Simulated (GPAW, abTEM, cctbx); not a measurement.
# BiH3: the scripts behind a bonding study

Short scripts, each with its output. The cell comes from substitution in a known structure type and wasn't matched to any measured phase.

## Step 1: Build the all-electron density and subtract free atoms

```text
cell
1.0
     3.827611560    0.000000000    0.000000000
    -1.913805780    3.314808850    0.000000000
     0.000000000    0.000000000    6.299885100
Bi H
2 6
Direct
0.333333330 0.666666670 0.250000000
0.666666670 0.333333330 0.750000000
0.666666670 0.333333330 0.087516340
0.333333330 0.666666670 0.912483660
0.333333330 0.666666670 0.587516340
0.666666670 0.333333330 0.412483660
0.000000000 0.000000000 0.500000000
0.000000000 0.000000000 0.000000000
```

```python
import numpy as np
from ase.io import read
from ase.units import Bohr
from gpaw import GPAW, PW, FermiDirac
from gpaw.calculator import GPAW as OldGPAW
from gpaw.mpi import serial_comm, world
from scipy.special import erfc
from scipy.spatial import cKDTree

atoms = read("cell.vasp")
atoms.calc = GPAW(mode=PW(550), xc="PBE", kpts={"size": (7, 7, 4), "gamma": True},
                 occupations=FermiDirac(0.1), maxiter=120, symmetry={"tolerance": 1e-5}, txt="scf.txt")
atoms.get_potential_energy()
rho = atoms.calc.get_all_electron_density(gridrefinement=2)
moments = atoms.get_magnetic_moments() if atoms.calc.get_number_of_spins() == 2 else np.zeros(len(atoms))
total = atoms.get_magnetic_moment() if moments.any() else 0.0
if world.rank == 0:
    free = OldGPAW(mode=PW(550), xc="PBE", txt=None, communicator=serial_comm)
    neutral = atoms.copy()
    neutral.set_initial_magnetic_moments(None)
    free.initialize(neutral)
    free.set_positions(neutral)
    drho = rho - free.get_all_electron_density(gridrefinement=2)
    # GPAW starts from confined atoms: exchange their smooth part for that of the datasets' free atoms
    h = np.stack(np.meshgrid(*[np.fft.fftfreq(n, 1 / n) for n in drho.shape], indexing="ij"), -1)
    gabs = np.linalg.norm(h @ atoms.cell.reciprocal(), axis=-1)
    tails = np.fft.fftn(free.get_pseudo_density(gridrefinement=2))
    g, form, v0 = np.linspace(0, gabs.max(), 1500), {}, 0
    for e in set(atoms.symbols):
        idx = atoms.symbols.search(e)
        d = free.setups[idx[0]].data
        r, w = d.rgd.r_g * Bohr, d.rgd.r_g**2 * d.rgd.dr_g
        j0 = np.sinc(2 * g[:, None] * r)
        smooth = sum(f * p**2 for f, p in zip(d.f_j, d.phit_jg)) + np.sqrt(4 * np.pi) * d.nct_g
        full = sum(f * p**2 for f, p in zip(d.f_j, d.phi_jg)) + np.sqrt(4 * np.pi) * d.nc_g
        phase = sum(np.exp(-2j * np.pi * h @ s) for s in atoms.get_scaled_positions()[idx])
        tails -= np.interp(gabs, g, j0 @ (smooth * w)) * phase * drho.size / atoms.get_volume()
        form[e] = j0 @ (full * w)
        v0 += 2 * np.pi / 3 * 14.3996 * (full * w * r**2).sum() * len(idx)  # V A^3
    tails *= 0.5 * erfc((gabs - 1.8) / 0.25)  # the tails differ at long wavelengths alone
    drho += np.fft.ifftn(tails).real  # crystal minus superposed spherical free atoms
    np.save("drho.npy", drho)
    dv = atoms.get_volume() / drho.size
    print("grid", drho.shape, " electrons %.3f" % (rho.sum() * dv), " moved by bonding %.3f e" % (abs(drho).sum() * dv / 2))
    pts = np.indices(drho.shape).reshape(3, -1).T / drho.shape @ atoms.cell
    shifts = (np.indices((3, 3, 3)).reshape(3, -1).T - 1) @ atoms.cell
    images = (atoms.positions[None] + shifts[:, None]).reshape(-1, 3)
    dist, idx = cKDTree(images).query(pts, k=4)
    out = drho.ravel()[dist[:, 0] > 0.5]
    print("deformation density beyond 0.5 A of the nuclei: max %.3f, min %.3f e/A^3" % (out.max(), out.min()))
    tie = dist < dist[:, :1] + 1e-4
    q = -np.bincount((idx % len(atoms))[tie], (drho.ravel()[:, None] / tie.sum(1, keepdims=True) * tie)[tie], len(atoms)) * dv
    print("atom        x       y       z   Voronoi charge  moment")
    for a, s, c, m in zip(atoms, atoms.get_scaled_positions(), q, moments):
        print("%-2s%-3d %7.4f %7.4f %7.4f %10.3f %10.2f" % (a.symbol, a.index + 1, *s, c, m))
    np.savez("free.npz", g=g, **form)
    print("mean inner potential of superposed free atoms %.3f V" % (v0 / atoms.get_volume()))
    print("total magnetic moment %.3f muB" % total)
```

```console
$ OMP_NUM_THREADS=1 mpirun -n 4 gpaw python run.py > gpaw.log
```

```text
grid (42, 42, 70)  electrons 172.000  moved by bonding 1.095 e
deformation density beyond 0.5 A of the nuclei: max 0.115, min -0.059 e/A^3
atom        x       y       z   Voronoi charge  moment
Bi1    0.3333  0.6667  0.2500      0.345       0.00
Bi2    0.6667  0.3333  0.7500      0.345       0.00
H 3    0.6667  0.3333  0.0875     -0.119       0.00
H 4    0.3333  0.6667  0.9125     -0.119       0.00
H 5    0.3333  0.6667  0.5875     -0.119       0.00
H 6    0.6667  0.3333  0.4125     -0.119       0.00
H 7    0.0000  0.0000  0.5000     -0.108       0.00
H 8    0.0000  0.0000  0.0000     -0.108       0.00
mean inner potential of superposed free atoms 18.369 V
total magnetic moment 0.000 muB
```

Time: 9.5 s on 4 cores of Arm Neoverse V2 (shared host), peak memory 0.72 GiB.

## Step 2: Fourier-transform the difference

```python
from cctbx import adptbx, crystal, miller, xray
from cctbx.eltbx import tiny_pse
import numpy as np

cs = crystal.symmetry(unit_cell=(3.8276, 3.8276, 6.2999, 90, 90, 120), space_group_symbol='Hall: -P 6c 2c')  # P6_3/mmc
atoms = [  # label, site, U (iso, or U11 U22 U33 U12 U13 U23 in A^2), occupancy
    ("Bi1", (1/3, 2/3, 0.25), 0.0000, 1),
    ("H1", (2/3, 1/3, 0.08752), 0.0000, 1),
    ("H2", (0, 0, 0.5), 0.0000, 1),
]
xs = xray.structure(crystal_symmetry=cs)
for label, site, u, occ in atoms:
    u = adptbx.u_cif_as_u_star(cs.unit_cell(), u) if isinstance(u, tuple) else u
    xs.add_scatterer(xray.scatterer(label, site=site, u=u, occupancy=occ))
xs.scattering_type_registry(table="wk1995")
drho = np.load("drho.npy")
T = np.array([[1, 0, 0], [0, 1, 0], [0, 0, 1]])  # conventional axes in terms of the primitive ones
dF = np.fft.ifftn(drho) * 79.93169  # electrons a conventional cell, indexed by primitive hkl
ms = miller.build_set(cs, anomalous_flag=False, d_min=0.9).sort("resolution")
iam = ms.structure_factors_from_scatterers(xs, algorithm="direct").f_calc()
p1 = xs.expand_to_p1()
z = np.array([tiny_pse.table(sc.scattering_type).atomic_number() for sc in p1.scatterers()])
x = np.array(p1.sites_frac())
free = np.load("free.npz")
print("static structure factors of the conventional cell: F in electrons, V (Mott-Bethe) in volts")
print("   h  k  l      d  |F| table  |F| free   |F| DFT   change   |V| free  |V| DFT  change %")
for h, d, table in list(zip(ms.indices(), ms.d_spacings().data(), iam.data()))[:16]:
    df = dF[tuple(np.rint(np.linalg.solve(T, h)).astype(int))]
    phase = np.exp(2j * np.pi * x @ h)
    f = sum(np.interp(1 / d, free["g"], free[sc.scattering_type]) * p for sc, p in zip(p1.scatterers(), phase))
    fz = (z * phase).sum()
    c = 14.3996 * d * d / (np.pi * cs.unit_cell().volume())
    v0, v1 = abs(fz - f) * c, abs(fz - f - df) * c
    print("%4d%3d%3d %7.4f %9.3f %9.3f %9.3f %8.3f %9.3f %8.3f %8s" % (h + (d, abs(table), abs(f), abs(f + df), abs(f + df) - abs(f), v0, v1, "%.1f" % (100 * (v1 / v0 - 1)) if v0 > 0.02 else "-")))
```

```console
$ python run.py
```

```text
static structure factors of the conventional cell: F in electrons, V (Mott-Bethe) in volts
   h  k  l      d  |F| table  |F| free   |F| DFT   change   |V| free  |V| DFT  change %
   1  0  0  3.3148    74.292    74.251    74.213   -0.039     5.512    5.537      0.4
   0  0  2  3.1499   144.639   145.020   144.149   -0.871     9.767   10.262      5.1
   1  0  1  2.9335   124.655   124.819   124.435   -0.384     8.454    8.643      2.2
   1  0  2  2.2834    69.229    69.064    69.136    0.072     4.493    4.472     -0.5
   1  1  0  1.9138   133.136   132.387   133.180    0.792     8.320    8.153     -2.0
   1  0  3  1.7739   111.716   111.307   111.687    0.379     6.479    6.411     -1.1
   2  0  0  1.6574    62.298    62.290    62.423    0.133     3.262    3.241     -0.6
   1  1  2  1.6356   122.785   123.169   123.019   -0.150     5.985    6.008      0.4
   2  0  1  1.6029   106.050   106.222   106.237    0.015     5.264    5.261     -0.0
   0  0  4  1.5750   122.202   122.222   122.287    0.065     6.177    6.168     -0.2
   2  0  2  1.4668    59.787    59.678    59.689    0.011     3.012    3.011     -0.0
   1  0  4  1.4226    57.991    58.253    58.228   -0.025     2.503    2.506      0.1
   2  0  3  1.3010    98.695    98.408    98.539    0.130     4.737    4.724     -0.3
   2  1  0  1.2529    55.625    55.603    55.662    0.058     2.466    2.461     -0.2
   2  1  1  1.2288    95.165    95.244    95.219   -0.025     4.044    4.046      0.1
   1  1  4  1.2161   109.662   109.638   109.633   -0.005     4.750    4.750      0.0
```

Time: 0.65 s on 1 core of Arm Neoverse V2 (shared host), peak memory 0.07 GiB.

## Step 3: Propagate a plane wave with and without the bonding term

```python
import abtem
import numpy as np
from ase.build import make_supercell
from ase.io import read

abtem.config.set({"dask.lazy": False, "fft": "fftw", "diagnostics.progress_bar": False})
M = [[-1, 0, 0], [-1, -2, 0], [0, 0, 1]]  # rows: x, y and beam direction in the primitive cell's axes
unit = make_supercell(read("cell.vasp"), M)
unit.set_cell(list(unit.cell.lengths()) + [90, 90, 90], scale_atoms=True)
unit.positions[:, 2] += 0.8007  # keeps atomic planes off the slice boundaries
unit.wrap()
slab = unit * (1, 1, 65)
print(slab.get_chemical_formula(), "| box %.2f x %.2f x %.2f A" % tuple(slab.cell.lengths()))

# change of the potential by bonding, from the DFT deformation density (Poisson's equation term by term)
drho = np.load("drho.npy")
prim = read("cell.vasp")
h = np.stack(np.meshgrid(*[np.fft.fftfreq(n, 1 / n) for n in drho.shape], indexing="ij"), -1).reshape(-1, 3).astype(int)
g2 = ((h @ prim.cell.reciprocal()) ** 2).sum(1)
keep = (g2 > 0) & (g2 < 2.5**2)
shape = (110, 190, 36)
vg = np.zeros(shape, complex)
hm = h[keep] @ np.array(M).T
move = np.exp(-2j * np.pi * hm[:, 2] * (0.8007 / unit.cell[2, 2] - 0.5 / shape[2]))  # the same shift, sampled at mid-points
vg[tuple(hm.T % np.array(shape)[:, None])] = -14.3996 / np.pi * (np.fft.fftn(drho).ravel() / drho.size)[keep] / g2[keep] * move
dV = np.fft.ifftn(vg).real * vg.size
dV = dV.reshape(110, 190, 6, 6).mean(3) * unit.cell[2, 2] / 6  # V A, projected in each slice
dV = np.tile(dV.transpose(2, 0, 1), (65, 1, 1))


def build(atoms):
    p = abtem.Potential(atoms, gpts=(110, 190), slice_thickness=[slab.cell[2, 2] / 390] * 390,
                        parametrization="lobato", projection="infinite", exit_planes=30).build()
    p.array[:] += BONDING * dV
    return p


def potentials():
    yield build(slab)  # atoms at rest


for label, BONDING in (("IAM", 0.0), ("DFT", 1.0)):
    print("=====", label)
    potential = build(slab)
    print("grid", potential.gpts, "slices", potential.num_slices)
    thickness = potential.exit_thicknesses
    wave = abtem.PlaneWave(energy=200000)
    dp = np.mean([wave.multislice(p).diffraction_patterns(max_angle="valid").array for p in potentials()], axis=0)
    hkl = [(0, 0, 0), (1, 0, 0), (1, 1, 0), (2, 0, 0), (2, 1, 0), (3, 0, 0), (2, 2, 0)]
    nx, ny = dp.shape[-2:]
    print("intensity of each beam, fraction of the incident wave")
    print("  t (A)" + "".join("%9s" % " ".join(map(str, h)) for h in hkl) + "  diffuse    total")
    grid = np.zeros((nx, ny), bool)
    grid[nx // 2 % 1::1, ny // 2 % 1::1] = True
    for t, a in list(zip(thickness, dp))[1:]:
        idx = [np.rint(np.array(M) @ np.linalg.solve([[1, 0, 0], [0, 1, 0], [0, 0, 1]], h)).astype(int) for h in hkl]
        print("%7.1f" % t + "".join("%9.5f" % a[nx // 2 + i[0] * 1, ny // 2 + i[1] * 1] for i in idx) + "%9.4f%9.4f" % (a[~grid].sum(), a.sum()))
```

```console
$ python run.py
```

```text
H780Bi260 | box 3.83 x 6.63 x 409.49 A
===== IAM
grid (110, 190) slices 390
intensity of each beam, fraction of the incident wave
  t (A)    0 0 0    1 0 0    1 1 0    2 0 0    2 1 0    3 0 0    2 2 0  diffuse    total
   31.5  0.70726  0.00637  0.01387  0.00263  0.00245  0.00481  0.00282   0.0000   0.9931
   63.0  0.79179  0.00176  0.00464  0.00208  0.00143  0.00189  0.00134   0.0000   0.9868
   94.5  0.82275  0.00291  0.00217  0.00152  0.00071  0.00117  0.00090   0.0000   0.9849
  126.0  0.71277  0.00357  0.00507  0.00308  0.00134  0.00342  0.00152   0.0000   0.9740
  157.5  0.72379  0.00322  0.00403  0.00205  0.00130  0.00153  0.00105   0.0000   0.9694
  189.0  0.68976  0.00209  0.00719  0.00209  0.00151  0.00217  0.00125   0.0000   0.9647
  220.5  0.72190  0.00291  0.00511  0.00099  0.00064  0.00180  0.00084   0.0000   0.9590
  252.0  0.64742  0.00285  0.01011  0.00126  0.00134  0.00254  0.00148   0.0000   0.9586
  283.5  0.66715  0.00063  0.00865  0.00185  0.00159  0.00238  0.00134   0.0000   0.9560
  315.0  0.68769  0.00240  0.00566  0.00171  0.00120  0.00177  0.00086   0.0000   0.9550
  346.5  0.64764  0.00071  0.00675  0.00273  0.00127  0.00310  0.00189   0.0000   0.9505
  378.0  0.64876  0.00099  0.00645  0.00331  0.00133  0.00317  0.00147   0.0000   0.9497
  409.5  0.68719  0.00135  0.00509  0.00208  0.00146  0.00171  0.00114   0.0000   0.9437
===== DFT
grid (110, 190) slices 390
intensity of each beam, fraction of the incident wave
  t (A)    0 0 0    1 0 0    1 1 0    2 0 0    2 1 0    3 0 0    2 2 0  diffuse    total
   31.5  0.70844  0.00647  0.01386  0.00261  0.00243  0.00475  0.00278   0.0000   0.9932
   63.0  0.78652  0.00182  0.00550  0.00210  0.00141  0.00187  0.00134   0.0000   0.9869
   94.5  0.82606  0.00311  0.00227  0.00139  0.00061  0.00103  0.00080   0.0000   0.9852
  126.0  0.71100  0.00391  0.00595  0.00292  0.00128  0.00335  0.00147   0.0000   0.9745
  157.5  0.71912  0.00352  0.00476  0.00192  0.00130  0.00150  0.00105   0.0000   0.9695
  189.0  0.68517  0.00229  0.00773  0.00197  0.00153  0.00220  0.00126   0.0000   0.9650
  220.5  0.71519  0.00338  0.00557  0.00106  0.00063  0.00190  0.00087   0.0000   0.9591
  252.0  0.64161  0.00312  0.01055  0.00140  0.00134  0.00253  0.00148   0.0000   0.9586
  283.5  0.65277  0.00090  0.00986  0.00215  0.00167  0.00249  0.00140   0.0000   0.9560
  315.0  0.68198  0.00295  0.00611  0.00182  0.00112  0.00172  0.00083   0.0000   0.9549
  346.5  0.63889  0.00115  0.00771  0.00265  0.00125  0.00312  0.00190   0.0000   0.9506
  378.0  0.63809  0.00147  0.00753  0.00319  0.00138  0.00321  0.00149   0.0000   0.9498
  409.5  0.67778  0.00210  0.00581  0.00198  0.00148  0.00173  0.00114   0.0000   0.9442
```

Time: 7.5 s.

## Step 4: Rock the beam across one reflection

```python
import abtem
import numpy as np
from ase.build import make_supercell
from ase.io import read

abtem.config.set({"dask.lazy": False, "fft": "fftw", "diagnostics.progress_bar": False})
M = [[-1, 0, 0], [-1, -2, 0], [0, 0, 1]]  # rows: x, y and beam direction in the primitive cell's axes
unit = make_supercell(read("cell.vasp"), M)
unit.set_cell(list(unit.cell.lengths()) + [90, 90, 90], scale_atoms=True)
unit.positions[:, 2] += 0.8007  # keeps atomic planes off the slice boundaries
unit.wrap()
slab = unit * (1, 1, 112)
print(slab.get_chemical_formula(), "| box %.2f x %.2f x %.2f A" % tuple(slab.cell.lengths()))

# change of the potential by bonding, from the DFT deformation density (Poisson's equation term by term)
drho = np.load("drho.npy")
prim = read("cell.vasp")
h = np.stack(np.meshgrid(*[np.fft.fftfreq(n, 1 / n) for n in drho.shape], indexing="ij"), -1).reshape(-1, 3).astype(int)
g2 = ((h @ prim.cell.reciprocal()) ** 2).sum(1)
keep = (g2 > 0) & (g2 < 2.5**2)
shape = (86, 148, 36)
vg = np.zeros(shape, complex)
hm = h[keep] @ np.array(M).T
move = np.exp(-2j * np.pi * hm[:, 2] * (0.8007 / unit.cell[2, 2] - 0.5 / shape[2]))  # the same shift, sampled at mid-points
vg[tuple(hm.T % np.array(shape)[:, None])] = -14.3996 / np.pi * (np.fft.fftn(drho).ravel() / drho.size)[keep] / g2[keep] * move
dV = np.fft.ifftn(vg).real * vg.size
dV = dV.reshape(86, 148, 6, 6).mean(3) * unit.cell[2, 2] / 6  # V A, projected in each slice
dV = np.tile(dV.transpose(2, 0, 1), (112, 1, 1))


def build(atoms):
    p = abtem.Potential(atoms, gpts=(86, 148), slice_thickness=[slab.cell[2, 2] / 672] * 672,
                        parametrization="lobato", projection="infinite", exit_planes=168).build()
    p.array[:] += BONDING * dV
    return p


def potentials():
    yield build(slab)  # atoms at rest


for label, BONDING in (("IAM", 0.0), ("DFT", 1.0)):
    print("=====", label)
    potential = build(slab)
    print("grid", potential.gpts, "slices", potential.num_slices)
    thickness = potential.exit_thicknesses
    h = np.array(M) @ np.linalg.solve(np.array([[1, 0, 0], [0, 1, 0], [0, 0, 1]]), [1, 0, 0])
    ix, iy = round(h[0]) * 1, round(h[1]) * 1
    gxy = h[:2] / unit.cell.lengths()[:2]
    along = gxy / np.hypot(*gxy)
    across = np.array([-along[1], along[0]])
    bragg = 500 * abtem.PlaneWave(energy=200000).wavelength * np.hypot(*gxy)
    print("Bragg angle %.3f mrad; beam tilted 46 mrad off the zone axis across the row" % bragg)
    print("dark-field intensity of 1 0 0 against tilt along the row, in Bragg angles")
    print("  t (A)" + "".join("%8.2f" % s for s in [0.2, 0.4, 0.6, 0.8, 1.0, 1.2, 1.4, 1.6, 1.8, 2.0, 2.2, 2.4, 2.6]))
    rows = []
    row = [(n * ix, n * iy) for n in range(-8, 9)]
    for s in [0.2, 0.4, 0.6, 0.8, 1.0, 1.2, 1.4, 1.6, 1.8, 2.0, 2.2, 2.4, 2.6]:
        tilt = -s * bragg * along + 46 * across
        dp = abtem.PlaneWave(energy=200000, tilt=tuple(tilt)).multislice(potential).diffraction_patterns(max_angle="valid").array
        rows.append(dp[:, dp.shape[1] // 2 + ix, dp.shape[2] // 2 + iy])
        if s == 1.0:
            cx, cy = dp.shape[1] // 2, dp.shape[2] // 2
            share = sum(dp[:, cx + i, cy + j] for i, j in row if abs(i) < cx and abs(j) < cy) / dp.sum(axis=(1, 2))
            total = dp.sum(axis=(1, 2))
    for t, a in list(zip(thickness, np.array(rows).T))[1:]:
        print("%7.1f" % t + "".join("%8.4f" % v for v in a))
    print("at the Bragg tilt, share in the row:", share[1:].round(3).tolist(), "total:", total[1:].round(3).tolist())
```

```console
$ python run.py
```

```text
H1344Bi448 | box 3.83 x 6.63 x 705.59 A
===== IAM
grid (86, 148) slices 672
Bragg angle 3.783 mrad; beam tilted 46 mrad off the zone axis across the row
dark-field intensity of 1 0 0 against tilt along the row, in Bragg angles
  t (A)    0.20    0.40    0.60    0.80    1.00    1.20    1.40    1.60    1.80    2.00    2.20    2.40    2.60
  176.4  0.1915  0.2025  0.2098  0.2138  0.2160  0.2116  0.2047  0.1956  0.1824  0.1646  0.1411  0.1194  0.1028
  352.8  0.0877  0.1390  0.2386  0.3087  0.3151  0.3027  0.2269  0.1328  0.0878  0.0693  0.0397  0.0463  0.1023
  529.2  0.0882  0.0415  0.2586  0.4704  0.5193  0.4725  0.2530  0.0386  0.0746  0.0280  0.0428  0.1339  0.1091
  705.6  0.1749  0.0360  0.0745  0.1506  0.2562  0.1557  0.0760  0.0313  0.1447  0.1143  0.1098  0.1277  0.0105
at the Bragg tilt, share in the row: [0.7059999704360962, 0.6230000257492065, 0.5659999847412109, 0.460999995470047] total: [0.9890000224113464, 0.9789999723434448, 0.9750000238418579, 0.9710000157356262]
===== DFT
grid (86, 148) slices 672
Bragg angle 3.783 mrad; beam tilted 46 mrad off the zone axis across the row
dark-field intensity of 1 0 0 against tilt along the row, in Bragg angles
  t (A)    0.20    0.40    0.60    0.80    1.00    1.20    1.40    1.60    1.80    2.00    2.20    2.40    2.60
  176.4  0.1939  0.2049  0.2121  0.2159  0.2180  0.2136  0.2068  0.1978  0.1846  0.1666  0.1430  0.1211  0.1043
  352.8  0.0857  0.1377  0.2381  0.3086  0.3147  0.3025  0.2262  0.1313  0.0857  0.0693  0.0411  0.0470  0.1023
  529.2  0.0930  0.0436  0.2529  0.4665  0.5179  0.4687  0.2475  0.0404  0.0787  0.0286  0.0438  0.1337  0.1115
  705.6  0.1775  0.0401  0.0675  0.1469  0.2539  0.1519  0.0690  0.0349  0.1470  0.1150  0.1099  0.1261  0.0113
at the Bragg tilt, share in the row: [0.7070000171661377, 0.6209999918937683, 0.5640000104904175, 0.45899999141693115] total: [0.9890000224113464, 0.9789999723434448, 0.9750000238418579, 0.9710000157356262]
```

Time: 33 s.

[Outputs are excerpts: Python notices, other lines and further rows are left out; steps that failed or that the build refused (PBEsol, TPSS) are not shown.]

[Logs are printed without paths, hosts, clocks, repeated set-up lines and the standing remarks that a program may print on its own settings, such as how far it seeks lower states.]
